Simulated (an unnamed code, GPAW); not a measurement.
# 1T-NiTe2 monolayer in an electric field

Wanted: the out-of-plane polarisability of 1T-NiTe2 monolayer.

Program: GPAW 26.7.0 and the unnamed code. Level of theory: unnamed-code plane waves; layer without images along its normal, relaxation of atoms and in-plane cell, in the first sound run; inputs show where later runs differ. Results are calculated unless marked as measured.

## Step 1: The starting structure

The cell holds 3 atoms: 2 Te and 1 Ni. Its edges and angles: a = 3.780 Å, b = 3.780 Å, c = 20.504 Å, α = 90.0°, β = 90.0°, γ = 120.0°. Vacuum lies along c.

## Step 2: Relaxing the atoms

Forces are removed first; all later runs use this geometry.

The input, input.yaml:

```yaml
crystal:
  lattice:
    - [3.78, 0.0, 0.0]
    - [-1.89, 3.2735760263, 0.0]
    - [0.0, 0.0, 20.5039616611]
  atoms:
    - { symbol: Te, position: [0.6666666667, 0.3333333333, 0.4389395644] }
    - { symbol: Ni, position: [0.0, 0.0, 0.5] }
    - { symbol: Te, position: [0.3333333333, 0.6666666667, 0.5610604356] }
  periodic: [true, true, false]
kpoints:
  mp_grid: { grid: [9, 9, 1] }
hamiltonian:
  xc: pbe
scf:
  occupations: { method: fermi_dirac, width: 0.05 }
relax:
  f_tol: 0.01
  max_steps: 90
  cell: {}
```

The run is started by

```bash
> dft run input.yaml --threads 4 --pin off --max-ram 8192MiB --backend cpu --events-out ev --progress --plain --runs-dir out
```

Numbers of over 12 decimals in the logs are rounded to 6 here.

Log:

```text
Warning: crystal.periodic: the lattice vector that does not repeat stood 0.000° off the slab's normal, 20.504 Å along it as the deck builds it. The run solves the slab on a vector along the normal, 28.808 Å long, with every atom where it was (on the deck's vector they left 18.00 Å outside them, and the widest stretch free of ions among them is 1.25 Å). A fractional position that the run reports is one of the run's ce [...]
crystal.periodic: the lattice vector that does not repeat stood 0.000° off the slab's normal, 20.504 Å along it as the deck builds it. The run solves the slab on a vector along the normal, 28.808 Å long, with every atom where it was (on the deck's vector they left 18.00 Å outside them, and the widest stretch free of ions among them is 1.25 Å). A fractional position that the run reports is one of the run's cell, which [...]
Engine: dft, x86_64-unknown-linux-gnu
Pseudopotentials: kind: paw
Pseudopotential: Te, paw, valence charge 16, recommended cutoff 420 eV (normal), Te.paw
Pseudopotential: Ni, paw, valence charge 18, recommended cutoff 420 eV (normal), Ni.paw
Functional definition: PBE
  parameter kappa = 0.804
  parameter beta = 0.066725
  exchange = pbe_x(kappa = kappa, mu = beta*pi^2/3)
  correlation = pbe_c(beta = beta)
Crystal: 3 atoms, lattice volume = 356.473 Å³
Basis set: ecut = 420 eV, 7033 PW (Γ), exchange–correlation on 54×54×400 points (8 copies of the dense FFT grid, shifted against one another)
Bands: 30, of which v1, the nominal top of the filled ones, is band 25 counted from 1 (24 counted from 0)
Symmetry: 12 space group operations
Space group: P-3m1 (ITA 164), of the structure as read, at distance tolerance 7.1e-5 Å
k-points: 12 of 81
Non-local potential: Te, projectors of the file, l = 0: 2, l = 1: 2, l = 2: 2, l = 3: 2
Non-local potential: Ni, projectors of the file, l = 0: 3, l = 1: 2, l = 2: 3, l = 3: 1
PAW form: soft (Blöchl's): semilocal exchange-correlation on the pseudo side does not see the compensation charge
PAW one-centre angular grid: Te, 590 points (default); XC on 64 Gauss nodes
PAW one-centre angular grid: Ni, 590 points (default); XC on 64 Gauss nodes
Initial density: superposition of atomic densities (neutral atoms: chi_scale 0, normalization atom), corrected by the library's trained network
Initial wavefunctions: pseudopotential atomic-orbital guess
Functional: x = pbe(κ = 0.804, μ = 0.219515), c = pbe(β = 0.066725)
SCF iter   1: F=—  HF=-19799.987548 eV  |F-HF|=—  |Δ(HF+E_count)|=         —  Δρ=3.15e-3  dr2=2.90e-2  ethr=1.77e-3  ⟨swp⟩=15.1  Hψ=2441  notcnv=0
preconditioner: auto → LDOS  [insulator: Δε(μ)=0.208 eV  Ē_g=7.905 eV  σ=0.050 eV  W_gap=0.70  n_scr=36 (ndim 8)  ℏωp=9.2 eV  f_vac=0.772  D(μ)=1.06/eV (n_scr^D=6)  ε∞_Penn≈2.4  β→1.0]
SCF iter   2: F=—  HF=-19799.984476 eV  |F-HF|=—  |Δ(HF+E_count)|=   3.07e-3  Δρ=4.06e-3  dr2=4.53e-2  ethr=5.80e-5  ⟨swp⟩=4.8  Hψ=1154  notcnv=0  defer=1
SCF iter   3: F=—  HF=-19799.982808 eV  |F-HF|=—  |Δ(HF+E_count)|=   1.67e-3  Δρ=1.29e-3  dr2=4.02e-3  ethr=5.80e-5  ⟨swp⟩=2.9  Hψ=533  notcnv=0  defer=1
SCF iter   4: F=—  HF=-19799.982508 eV  |F-HF|=—  |Δ(HF+E_count)|=   3.00e-4  Δρ=2.11e-4  dr2=2.08e-4  ethr=8.03e-6  ⟨swp⟩=3.2  Hψ=608  notcnv=0  defer=1
SCF iter   5: F=—  HF=-19799.982468 eV  |F-HF|=—  |Δ(HF+E_count)|=   4.06e-5  Δρ=7.09e-5  dr2=1.31e-5  ethr=4.16e-7  ⟨swp⟩=2.6  Hψ=536  notcnv=0  defer=1
SCF iter   6: F=—  HF=-19799.982456 eV  |F-HF|=—  |Δ(HF+E_count)|=   1.20e-5  Δρ=2.76e-5  dr2=1.88e-6  ethr=2.62e-8  ⟨swp⟩=3.1  Hψ=722  notcnv=0  defer=1
SCF iter   7: F=—  HF=-19799.982457 eV  |F-HF|=—  |Δ(HF+E_count)|=   1.01e-6  Δρ=7.06e-6  dr2=1.36e-7  ethr=3.76e-9  ⟨swp⟩=3.1  Hψ=630  notcnv=0  defer=1
SCF iter   8: F=-19799.982457 eV  HF=-19799.982457 eV  |F-HF|=1.38e-8  |Δ(HF+E_count)|=   9.75e-8  Δρ=2.67e-6  dr2=1.64e-8  ethr=2.00e-10  ⟨swp⟩=6.2  Hψ=1456  notcnv=0
SCF 1 converged in 8 iterations: F = -19799.982457 eV  dr2 = 1.64e-8
  greatest PAW one-centre occupation: 1.000 electrons in one spin orbital (limit 2), on the Ni atom at site 1 (counted from 0), in its partial waves of l = 1
relax step   1: F+E_penalty+E_count = -19799.98245686 eV  Δ(F+E_penalty+E_count) = +0.000e0 eV  max|allowed force component| = 1.047e0 eV/Å  Δτ_max = 0.0000 Å  P = +3.234 N/m  Ω = 356.473 Å³  fix = [c, alpha, beta]  reactions: c +0.000 N/m  (8 SCF iters, dr2 threshold 1.00e-7 eV, accepted)
Crystal: 3 atoms, lattice volume = 354.595 Å³
Basis set: ecut = 420 eV, 6973 PW (Γ), exchange–correlation on 54×54×400 points (8 copies of the dense FFT grid, shifted against one another)
Initial density: handed on by an earlier stage of this run
Initial wavefunctions: those handed on with the density
iter 1 solved again at ethr=1.69e-4 eV; its pass at ethr=3.10e-3 eV (dr2=8.43e-2 eV) is discarded
SCF iter   1: F=—  HF=-19800.064981 eV  |F-HF|=—  |Δ(HF+E_count)|=         —  Δρ=5.90e-3  dr2=8.19e-2  ethr=1.69e-4  ⟨swp⟩=2.3  Hψ=2415  notcnv=0
preconditioner: auto → LDOS  [insulator: Δε(μ)=0.114 eV  Ē_g=7.438 eV  σ=0.050 eV  W_gap=0.51  n_scr=36 (ndim 8)  ℏωp=9.2 eV  f_vac=0.757  D(μ)=1.87/eV (n_scr^D=8)  ε∞_Penn≈2.5  β→1.0]
SCF iter   2: F=—  HF=-19800.054726 eV  |F-HF|=—  |Δ(HF+E_count)|=   1.03e-2  Δρ=1.54e-3  dr2=4.39e-3  ethr=1.64e-4  ⟨swp⟩=3.8  Hψ=750  notcnv=0
SCF iter   3: F=—  HF=-19800.057971 eV  |F-HF|=—  |Δ(HF+E_count)|=   3.24e-3  Δρ=1.64e-3  dr2=8.15e-3  ethr=8.78e-6  ⟨swp⟩=3.2  Hψ=955  notcnv=0
SCF iter   4: F=—  HF=-19800.057263 eV  |F-HF|=—  |Δ(HF+E_count)|=   7.07e-4  Δρ=1.37e-4  dr2=5.11e-5  ethr=8.78e-6  ⟨swp⟩=2.8  Hψ=716  notcnv=0  defer=1
SCF iter   5: F=—  HF=-19800.057248 eV  |F-HF|=—  |Δ(HF+E_count)|=   1.55e-5  Δρ=6.77e-5  dr2=9.64e-6  ethr=1.02e-7  ⟨swp⟩=3.5  Hψ=802  notcnv=0  defer=1
SCF iter   6: F=—  HF=-19800.057247 eV  |F-HF|=—  |Δ(HF+E_count)|=   6.19e-7  Δρ=7.71e-5  dr2=1.30e-5  ethr=1.93e-8  ⟨swp⟩=3.0  Hψ=764  notcnv=0  defer=1
SCF iter   7: F=—  HF=-19800.057246 eV  |F-HF|=—  |Δ(HF+E_count)|=   1.27e-6  Δρ=4.69e-5  dr2=6.08e-6  ethr=1.93e-8  ⟨swp⟩=3.0  Hψ=660  notcnv=0  defer=1
SCF iter   8: F=—  HF=-19800.057247 eV  |F-HF|=—  |Δ(HF+E_count)|=   9.08e-7  Δρ=2.31e-5  dr2=1.44e-6  ethr=1.22e-8  ⟨swp⟩=1.2  Hψ=368  notcnv=0  defer=1
SCF iter   9: F=-19800.057248 eV  HF=-19800.057248 eV  |F-HF|=1.08e-7  |Δ(HF+E_count)|=   7.88e-7  Δρ=5.13e-6  dr2=5.68e-8  ethr=6.00e-10  ⟨swp⟩=5.0  Hψ=1839  notcnv=0
SCF 2 converged in 9 iterations: F = -19800.057248 eV  dr2 = 5.68e-8
relax step   2: F+E_penalty+E_count = -19800.05724768 eV  Δ(F+E_penalty+E_count) = -7.479e-2 eV  max|allowed force component| = 5.671e-1 eV/Å  Δτ_max = 0.1983 Å  P = -1.473 N/m  Ω = 354.595 Å³  energy of the carried Pulay correction = +8.158e-5 eV  fix = [c, alpha, beta]  reactions: c -0.000 N/m  (9 SCF iters, dr2 threshold 3.00e-7 eV, accepted)
Crystal: 3 atoms, lattice volume = 356.565 Å³
iter 1 solved again at ethr=1.83e-5 eV; its pass at ethr=3.10e-3 eV (dr2=9.15e-3 eV) is discarded
SCF iter   1: F=—  HF=-19800.098330 eV  |F-HF|=—  |Δ(HF+E_count)|=         —  Δρ=2.11e-3  dr2=8.34e-3  ethr=1.83e-5  ⟨swp⟩=3.3  Hψ=2390  notcnv=0
preconditioner: auto → LDOS  [insulator: Δε(μ)=0.121 eV  Ē_g=7.629 eV  σ=0.050 eV  W_gap=0.54  n_scr=36 (ndim 8)  ℏωp=9.2 eV  f_vac=0.764  D(μ)=2.03/eV (n_scr^D=8)  ε∞_Penn≈2.5  β→1.0]
SCF iter   2: F=—  HF=-19800.096745 eV  |F-HF|=—  |Δ(HF+E_count)|=   1.59e-3  Δρ=6.04e-4  dr2=1.09e-3  ethr=1.67e-5  ⟨swp⟩=3.7  Hψ=805  notcnv=0  defer=1
SCF iter   3: F=—  HF=-19800.096959 eV  |F-HF|=—  |Δ(HF+E_count)|=   2.14e-4  Δρ=3.99e-4  dr2=7.81e-4  ethr=2.19e-6  ⟨swp⟩=3.0  Hψ=817  notcnv=0
SCF iter   4: F=—  HF=-19800.096942 eV  |F-HF|=—  |Δ(HF+E_count)|=   1.71e-5  Δρ=1.30e-4  dr2=5.02e-5  ethr=1.56e-6  ⟨swp⟩=3.1  Hψ=741  notcnv=0
SCF iter   5: F=—  HF=-19800.096938 eV  |F-HF|=—  |Δ(HF+E_count)|=   3.78e-6  Δρ=5.63e-5  dr2=1.06e-5  ethr=1.00e-7  ⟨swp⟩=2.8  Hψ=606  notcnv=0
SCF iter   6: F=—  HF=-19800.096936 eV  |F-HF|=—  |Δ(HF+E_count)|=   2.23e-6  Δρ=1.17e-5  dr2=4.64e-7  ethr=2.12e-8  ⟨swp⟩=3.9  Hψ=786  notcnv=0
SCF iter   7: F=-19800.096938 eV  HF=-19800.096937 eV  |F-HF|=8.26e-7  |Δ(HF+E_count)|=   1.36e-6  Δρ=9.28e-6  dr2=2.25e-7  ethr=6.00e-10  ⟨swp⟩=6.6  Hψ=1560  notcnv=0
SCF 3 converged in 7 iterations: F = -19800.096938 eV  dr2 = 2.25e-7
relax step   3: F+E_penalty+E_count = -19800.09693795 eV  Δ(F+E_penalty+E_count) = -3.969e-2 eV  max|allowed force component| = 2.194e-2 eV/Å  Δτ_max = 0.0741 Å  P = -0.346 N/m  Ω = 356.565 Å³  energy of the carried Pulay correction = -3.995e-6 eV  fix = [c, alpha, beta]  reactions: c -0.000 N/m  (7 SCF iters, dr2 threshold 3.00e-7 eV, accepted)
[...]
relax step   4: F+E_penalty+E_count = -19800.09796802 eV  Δ(F+E_penalty+E_count) = -1.030e-3 eV  max|allowed force component| = 5.812e-3 eV/Å  Δτ_max = 0.0024 Å  P = -0.160 N/m  Ω = 354.770 Å³  energy of the carried Pulay correction = +7.398e-5 eV  fix = [c, alpha, beta]  reactions: c -0.000 N/m  (5 SCF iters, dr2 threshold 1.92e-7 eV, accepted)
[...]
relax step   5: F+E_penalty+E_count = -19800.09849999 eV  Δ(F+E_penalty+E_count) = -5.320e-4 eV  max|allowed force component| = 9.550e-4 eV/Å  Δτ_max = 0.0087 Å  P = +0.052 N/m  Ω = 351.989 Å³  energy of the carried Pulay correction = +1.956e-4 eV  fix = [c, alpha, beta]  reactions: c +0.000 N/m  (6 SCF iters, dr2 threshold 4.08e-8 eV, accepted)
[...]
relax step   6: F+E_penalty+E_count = -19800.09850947 eV  Δ(F+E_penalty+E_count) = -9.479e-6 eV  max|allowed force component| = 9.555e-4 eV/Å  Δτ_max = 0.0017 Å  P = +0.004 N/m  Ω = 352.553 Å³  energy of the carried Pulay correction = +1.708e-4 eV  fix = [c, alpha, beta]  reactions: c +0.000 N/m  (5 SCF iters, dr2 threshold 4.39e-9 eV, accepted)
Initial wavefunctions: pseudopotential atomic-orbital guess (no wavefunctions were taken with the density)
iter 1 solved again at ethr=2.49e-6 eV; its pass at ethr=3.10e-3 eV (dr2=1.25e-3 eV) is discarded
SCF iter   1: F=—  HF=-19800.098367 eV  |F-HF|=—  |Δ(HF+E_count)|=         —  Δρ=6.21e-6  dr2=3.06e-8  ethr=2.49e-6  ⟨swp⟩=5.0  Hψ=3516  notcnv=0
eigensolver tolerance schedule: the retry pair's looser diagonalisation over-reported the residual by 40725.51 of it (diagonalisation noise at an unbounded share of the residual, at the tolerance the schedule requests for it); recorded, not acted on — ethr = c·dr2/N_el stays at c = 1.0e-1
preconditioner: auto → LDOS  [insulator: Δε(μ)=0.122 eV  Ē_g=7.653 eV  σ=0.050 eV  W_gap=0.54  n_scr=36 (ndim 8)  ℏωp=9.3 eV  f_vac=0.762  D(μ)=1.85/eV (n_scr^D=8)  ε∞_Penn≈2.5  β→1.0]
SCF iter   2: F=—  HF=-19800.098345 eV  |F-HF|=—  |Δ(HF+E_count)|=   2.21e-5  Δρ=3.11e-5  dr2=2.29e-6  ethr=6.12e-11  ⟨swp⟩=6.3  Hψ=1516  notcnv=0
SCF iter   3: F=—  HF=-19800.098344 eV  |F-HF|=—  |Δ(HF+E_count)|=   6.45e-7  Δρ=9.91e-6  dr2=2.77e-7  ethr=6.12e-11  ⟨swp⟩=2.9  Hψ=730  notcnv=0
SCF iter   4: F=—  HF=-19800.098344 eV  |F-HF|=—  |Δ(HF+E_count)|=   3.62e-7  Δρ=3.83e-6  dr2=3.37e-8  ethr=6.12e-11  ⟨swp⟩=3.2  Hψ=744  notcnv=0
SCF iter   5: F=—  HF=-19800.098344 eV  |F-HF|=—  |Δ(HF+E_count)|=   1.47e-8  Δρ=3.47e-7  dr2=8.83e-10  ethr=6.12e-11  ⟨swp⟩=2.9  Hψ=748  notcnv=0
SCF iter   6: F=—  HF=-19800.098344 eV  |F-HF|=—  |Δ(HF+E_count)|=   4.04e-8  Δρ=7.60e-8  dr2=2.18e-11  ethr=1.77e-12  ⟨swp⟩=3.4  Hψ=738  notcnv=0
SCF iter   7: F=-19800.098344 eV  HF=-19800.098344 eV  |F-HF|=6.37e-10  |Δ(HF+E_count)|=   4.09e-9  Δρ=1.73e-8  dr2=1.36e-12  ethr=1.00e-12  ⟨swp⟩=9.2  Hψ=2084  notcnv=0
SCF 7 converged in 7 iterations: F = -19800.098344 eV  dr2 = 1.36e-12
relax step   7: F+E_penalty+E_count = -19800.09834434 eV  Δ(F+E_penalty+E_count) = +1.651e-4 eV  max|allowed force component| = 9.777e-4 eV/Å  Δτ_max = 0.0000 Å  P = +0.004 N/m  Ω = 352.553 Å³  fix = [c, alpha, beta]  reactions: c +0.000 N/m  stress off target by 3.55e-3 N/m on what of the cell is left free  SCF on the basis re-selected at this cell (its energy is not comparable with the rows above)  (7 SCF iters)
basis re-selected at this cell: Δ(F+E_penalty+E_count) = +1.651e-4 eV, ΔP = -0.001 N/m vs the last step (what re-selecting the basis moved, of the pressure what is left beyond the Pulay correction that the steps carried, after the strain that the cell walked since its last selection, with what the two solves' SCF thresholds leave and, on support functions, any second-order correction that the steps lacked; it is no m [...]
SCF converged after 7 iterations
Free energy (F): -19800.098344 eV
Harris-Foulkes:  -19800.098344 eV  (|F-HF|=6.37e-10)
Internal energy: -19800.083314 eV  (E = F + TS)
E sigma→0 (E₀):  -19800.090829 eV
Entropy (-TS):   -0.015030 eV (-5.010 meV/atom)
Fermi energy:    -4.478738 eV
--- Per-component energies (eV) ---
  E_band       = -1656.533034
  E_kinetic    = 644.338711
  E_local      = -114130.322650  (includes V_loc(G=0)·N_el)
  E_nonlocal   = 16.109183
  E_hartree    = 56709.436162
  E_xc         = -332.973089
  E_vxc        = -317.067970  (∫ρ·V_xc dr)
  E_paw        = -10956.230563  (= ΣΔE_a)
  E_vpaw       = -1288.462863  (= ΣTr[D̂ρ^β])
  E_aug_tail   = 0.000109  (compensation charges beyond the density's cutoff)
  E_ewald      = 48249.558824
  E_smearing   = -0.015030  (= −TS)
  E_closure    = 0.000000  (closes the sum)
  Σ components = -19800.098344   (vs F -19800.098344, Δ=0.00e0)
--- Forces (eV/Å), atoms counted from 1 ---
  atom   1  Te     0.00000000     0.00000000    -0.00097767
  atom   2  Ni    -0.00000000    -0.00000000     0.00000000
  atom   3  Te     0.00000000    -0.00000000     0.00097767
  max |Σ_I F_I| component: 2.89e-19 eV/Å
--- 2D stress c σ (N/m, compression-positive) ---
        0.003549      -0.000000       0.000000
        0.000000       0.003549      -0.000000
        0.000000      -0.000000       0.000000
  P = ½ c Tr σ = 0.0035 N/m
--- Relaxed structure (6 steps of the walk, 6 accepted, 1 SCFs on fresh bases) ---
  F+E_penalty+E_count = -19800.09834434 eV   max|allowed force component| = 9.777e-4 eV/Å   (the final SCF, on the basis selected at the relaxed cell)
  cell:  # Å, volume = 352.5527 Å³
    - [3.759159, 0, 0]
    - [-1.879580, 3.255527, 0]
    - [0, 0, 28.807923]
  atoms:
    - { symbol: Te, position: [0.666667, 0.333333, 0.307777] }
    - { symbol: Ni, position: [0, 0, 0.355874] }
    - { symbol: Te, position: [0.333333, 0.666667, 0.403971] }
```

It took 20 s on 4 threads of Intel Xeon Platinum 8375C at 2.90GHz (Ice Lake), shared host; peak memory 0.87 GiB.

This run has no spin polarisation, although Ni can carry a moment.

Relaxation path:

| step | energy less that of the first step (eV) | largest force component (eV/Å) | volume (Å³) |
| --- | --- | --- | --- |
| 1 | 0.0000 | 1.0465 | 356.47 |
| 2 | -0.0748 | 0.5671 | 354.60 |
| 3 | -0.1145 | 0.0219 | 356.56 |
| 4 | -0.1155 | 0.0058 | 354.77 |
| 5 | -0.1160 | 0.0010 | 351.99 |
| 6 | -0.1161 | 0.0010 | 352.55 |
| 7* | -0.1159 | 0.0010 | 352.55 |

Relaxation steps marked * repeat the geometry before them on a plane-wave basis chosen anew for their cell, so energy and pressure can jump there.

The run keeps the 12 symmetry operations that it works with, so distortions that break them were not tested.

| cell as run | before | after | change |
| --- | --- | --- | --- |
| a (Å) | 3.780 | 3.759 | -0.6 % |
| b (Å) | 3.780 | 3.759 | -0.6 % |

The atoms that moved most (Å, along periodic axes as changes of fractional coordinates times the final cell, across vacuum about the mean position):

| atom | dx | dy | dz | length |
| --- | --- | --- | --- | --- |
| Te3 | 0.000 | 0.000 | 0.134 | 0.134 |
| Te1 | 0.000 | 0.000 | -0.134 | 0.134 |

Final coordinates:

```xyz
3
Lattice="3.7592 0.0000 0.0000 -1.8796 3.2555 0.0000 0.0000 0.0000 28.8079" Properties=species:S:1:pos:R:3
Te    1.8796    1.0852    8.8664
Ni    0.0000    0.0000   10.2520
Te    0.0000    2.1704   11.6376
```

This step gave:

```
free energy         : -19800.0983 eV
smearing term TS    : 0.01503 eV
symmetry operations : 12
```

The relaxation lowered the energy of the cell by 0.116 eV.

[end of part 1 of 2]

[Logs are printed without paths, hosts, clocks, repeated set-up lines and the standing remarks that a program may print on its own settings, such as how far it seeks lower states.]

[Hosts, paths, dates, database ids (printed as entryN), source tags and the programs' standing remarks are cut or masked in the printed files.]
